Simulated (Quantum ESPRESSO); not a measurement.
# ZrN(001): a series in the number of layers, part 2 of 8

Wanted: a table for ZrN(001) against the number of layers, and what can be fitted to it.

Quantum ESPRESSO 7.5; plane-wave DFT, PBE, GBRV ultrasoft pseudopotentials.

So far. Step 2 (Variable-cell relaxation of the reference):  The last row is no step: it is a fresh SCF in the final cell with a new plane-wave basis, +0 meV from the row before.

## (3) SCF with pw.x of the reference

A bulk run at that cell gives the reference energy and levels.

Input file ref.bulk.in:

```
&control
  prefix = 'ref.bulk'
  outdir = './out'
  pseudo_dir = './pseudo'
  calculation = 'scf'
  tprnfor = .true.
/
&system
  ibrav = 0
  nat = 4
  ntyp = 2
  ecutwfc = 40
  ecutrho = 200
  occupations = 'smearing'
  smearing = 'mv'
  degauss = 0.02
/
&electrons
  conv_thr = 1e-09
  mixing_beta = 0.4
  electron_maxstep = 120
/
ATOMIC_SPECIES
  Zr  91.2240  zr_pbe_v1.uspp.F.UPF
  N   14.0070  n_pbe_v1.2.uspp.F.UPF
CELL_PARAMETERS angstrom
  3.24679506600000 0.00000000000000 0.00000000000000
  0.00000000000000 3.24679506600000 0.00000000000000
  0.00000000000000 0.00000000000000 4.59746373600000
ATOMIC_POSITIONS crystal
  Zr  0.000000000000 0.000000000000 0.000000000000
  N   0.500000000000 0.500000000000 0.000000000000
  Zr  0.500000000000 0.500000000000 0.500000000000
  N   0.000000000000 0.000000000000 0.500000000000
K_POINTS automatic
  13 13 9 0 0 0
```

The run is started by

```sh
> OMP_NUM_THREADS=1 mpirun -n 4 pw.x -nk 4 -in ref.bulk.in > ref.bulk.out
```

The log of the run:

```text
[banner, memory and clock lines left out]
Program PWSCF v.7.5 starts
[citation notice left out]

[...]
Message from routine setup:
[...]
bravais-lattice index     =            0
     lattice parameter (alat)  =       6.1356  a.u.
     unit-cell volume          =     327.0579 (a.u.)^3
     number of atoms/cell      =            4
     number of atomic types    =            2
     number of electrons       =        34.00
     number of Kohn-Sham states=           21
     kinetic-energy cutoff     =      40.0000  Ry
     charge density cutoff     =     200.0000  Ry
     scf convergence threshold =      1.0E-09
     mixing beta               =       0.4000
     number of iterations used =            8  plain     mixing
     Exchange-correlation= SLA  PW   PBE  PBE
                           (   1   4   3   4   0   0   0)

[...]
PseudoPot. # 1 for Zr read from file:
     ./pseudo/zr_pbe_v1.uspp.F.UPF
     Pseudo is Ultrasoft + core correction, Zval = 12.0
     Generated by new atomic code, or converted to UPF format
     Using radial grid of  887 points,  6 beta functions with:
                l(1) =   0
                l(2) =   0
                l(3) =   1
                l(4) =   1
                l(5) =   2
                l(6) =   2
     Q(r) pseudized with  6 coefficients,  rinner =    1.200   1.200   1.200
                                                       1.200   1.200

     PseudoPot. # 2 for N  read from file:
     ./pseudo/n_pbe_v1.2.uspp.F.UPF
     Pseudo is Ultrasoft + core correction, Zval =  5.0
     Generated by new atomic code, or converted to UPF format
     Using radial grid of  729 points,  4 beta functions with:
                l(1) =   0
                l(2) =   0
                l(3) =   1
                l(4) =   1
     Q(r) pseudized with  8 coefficients,  rinner =    0.900   0.900   0.900

     atomic species   valence    mass     pseudopotential
     Zr               12.00    91.22400     Zr( 1.00)
     N                 5.00    14.00700     N ( 1.00)

     16 Sym. Ops., with inversion, found

[...]
number of k points=   140  Marzari-Vanderbilt smearing, width (Ry)=  0.0200

     Number of k-points >= 100: set verbosity='high' to print them.

     Dense  grid:    15663 G-vectors     FFT dimensions: (  27,  27,  40)

     Smooth grid:    11179 G-vectors     FFT dimensions: (  25,  25,  36)

     Check: negative core charge=   -0.000002

     Initial potential from superposition of free atoms

     starting charge      33.9957, renormalised to      34.0000

     negative rho (up, down):  1.216E-01 0.000E+00
     Starting wfcs are   34 randomized atomic wfcs

     per-process dynamical memory:    32.9 Mb

     Self-consistent Calculation

     iteration #  1     ecut=    40.00 Ry     beta= 0.40
     Davidson diagonalization with overlap
     ethr =  1.00E-02,  avg # of iterations =  2.0

     negative rho (up, down):  1.232E-01 0.000E+00

     total energy              =    -238.73813480 Ry
     estimated scf accuracy    <       1.19245621 Ry

     iteration #  2     ecut=    40.00 Ry     beta= 0.40
[...]
negative rho (up, down):  1.245E-01 0.000E+00

[...]
total energy              =    -239.07858352 Ry
     estimated scf accuracy    <       0.18398174 Ry

     iteration #  3     ecut=    40.00 Ry     beta= 0.40
[...]
negative rho (up, down):  1.275E-01 0.000E+00

[...]
total energy              =    -239.09925516 Ry
     estimated scf accuracy    <       0.01117639 Ry

     iteration #  4     ecut=    40.00 Ry     beta= 0.40
[...]
negative rho (up, down):  1.269E-01 0.000E+00

[...]
total energy              =    -239.09848081 Ry
     estimated scf accuracy    <       0.03637105 Ry

     iteration #  5     ecut=    40.00 Ry     beta= 0.40
[...]
negative rho (up, down):  1.268E-01 0.000E+00

[...]
total energy              =    -239.10317788 Ry
     estimated scf accuracy    <       0.00054765 Ry

     iteration #  6     ecut=    40.00 Ry     beta= 0.40
[...]
negative rho (up, down):  1.268E-01 0.000E+00

[...]
total energy              =    -239.10339753 Ry
     estimated scf accuracy    <       0.00005343 Ry

[...]
iteration # 10     ecut=    40.00 Ry     beta= 0.40
[...]
negative rho (up, down):  1.267E-01 0.000E+00

[...]
total energy              =    -239.10340294 Ry
     estimated scf accuracy    <       0.00000005 Ry

     iteration # 11     ecut=    40.00 Ry     beta= 0.40
[...]
negative rho (up, down):  1.267E-01 0.000E+00

[...]
total energy              =    -239.10340295 Ry
     estimated scf accuracy    <          3.5E-09 Ry

     iteration # 12     ecut=    40.00 Ry     beta= 0.40
[...]
negative rho (up, down):  1.267E-01 0.000E+00

[...]
total energy              =    -239.10340295 Ry
     estimated scf accuracy    <          2.1E-09 Ry

     iteration # 13     ecut=    40.00 Ry     beta= 0.40
[...]
negative rho (up, down):  1.267E-01 0.000E+00

[...]
End of self-consistent calculation

     Number of k-points >= 100: set verbosity='high' to print the bands.

     the Fermi energy is    17.7370 ev

!    total energy              =    -239.10340295 Ry
     estimated scf accuracy    <          1.8E-10 Ry
     smearing contrib. (-TS)   =      -0.00025725 Ry
     internal energy E=F+TS    =    -239.10314570 Ry

     The total energy is F=E-TS. E is the sum of the following terms:
     one-electron contribution =     -10.28627012 Ry
     hartree contribution      =      26.47120418 Ry
     xc contribution           =     -46.63764331 Ry
     ewald contribution        =    -208.65043644 Ry

     convergence has been achieved in  13 iterations

     negative rho (up, down):  1.267E-01 0.000E+00

     Forces acting on atoms (cartesian axes, Ry/au):

     atom    1 type  1   force =     0.00000000    0.00000000    0.00000000
     atom    2 type  2   force =     0.00000000    0.00000000    0.00000000
     atom    3 type  1   force =     0.00000000    0.00000000    0.00000000
     atom    4 type  2   force =     0.00000000    0.00000000    0.00000000

     Total force =     0.000000     Total SCF correction =     0.000000

[...]
```

Wall time 18 s (4 MPI ranks of Arm Neoverse V1, shared host); peak memory 0.29 GiB.

This step gave:

```
free energy : -3253.1675 eV
```

(Part 2 of 8 ends here.)

[Logs are printed without paths, hosts, clocks, repeated set-up lines and the standing remarks that a program may print on its own settings, such as how far it seeks lower states.]

[Hosts, paths, dates, database ids (printed as entryN), source tags and the programs' standing remarks are cut or masked in the printed files.]

[Maps of the electrostatic potential energy from the unnamed code leave out the sawtooth potential of an applied field or a dipole correction, so their vacuum need not be flat; planar profiles and work functions include it.]
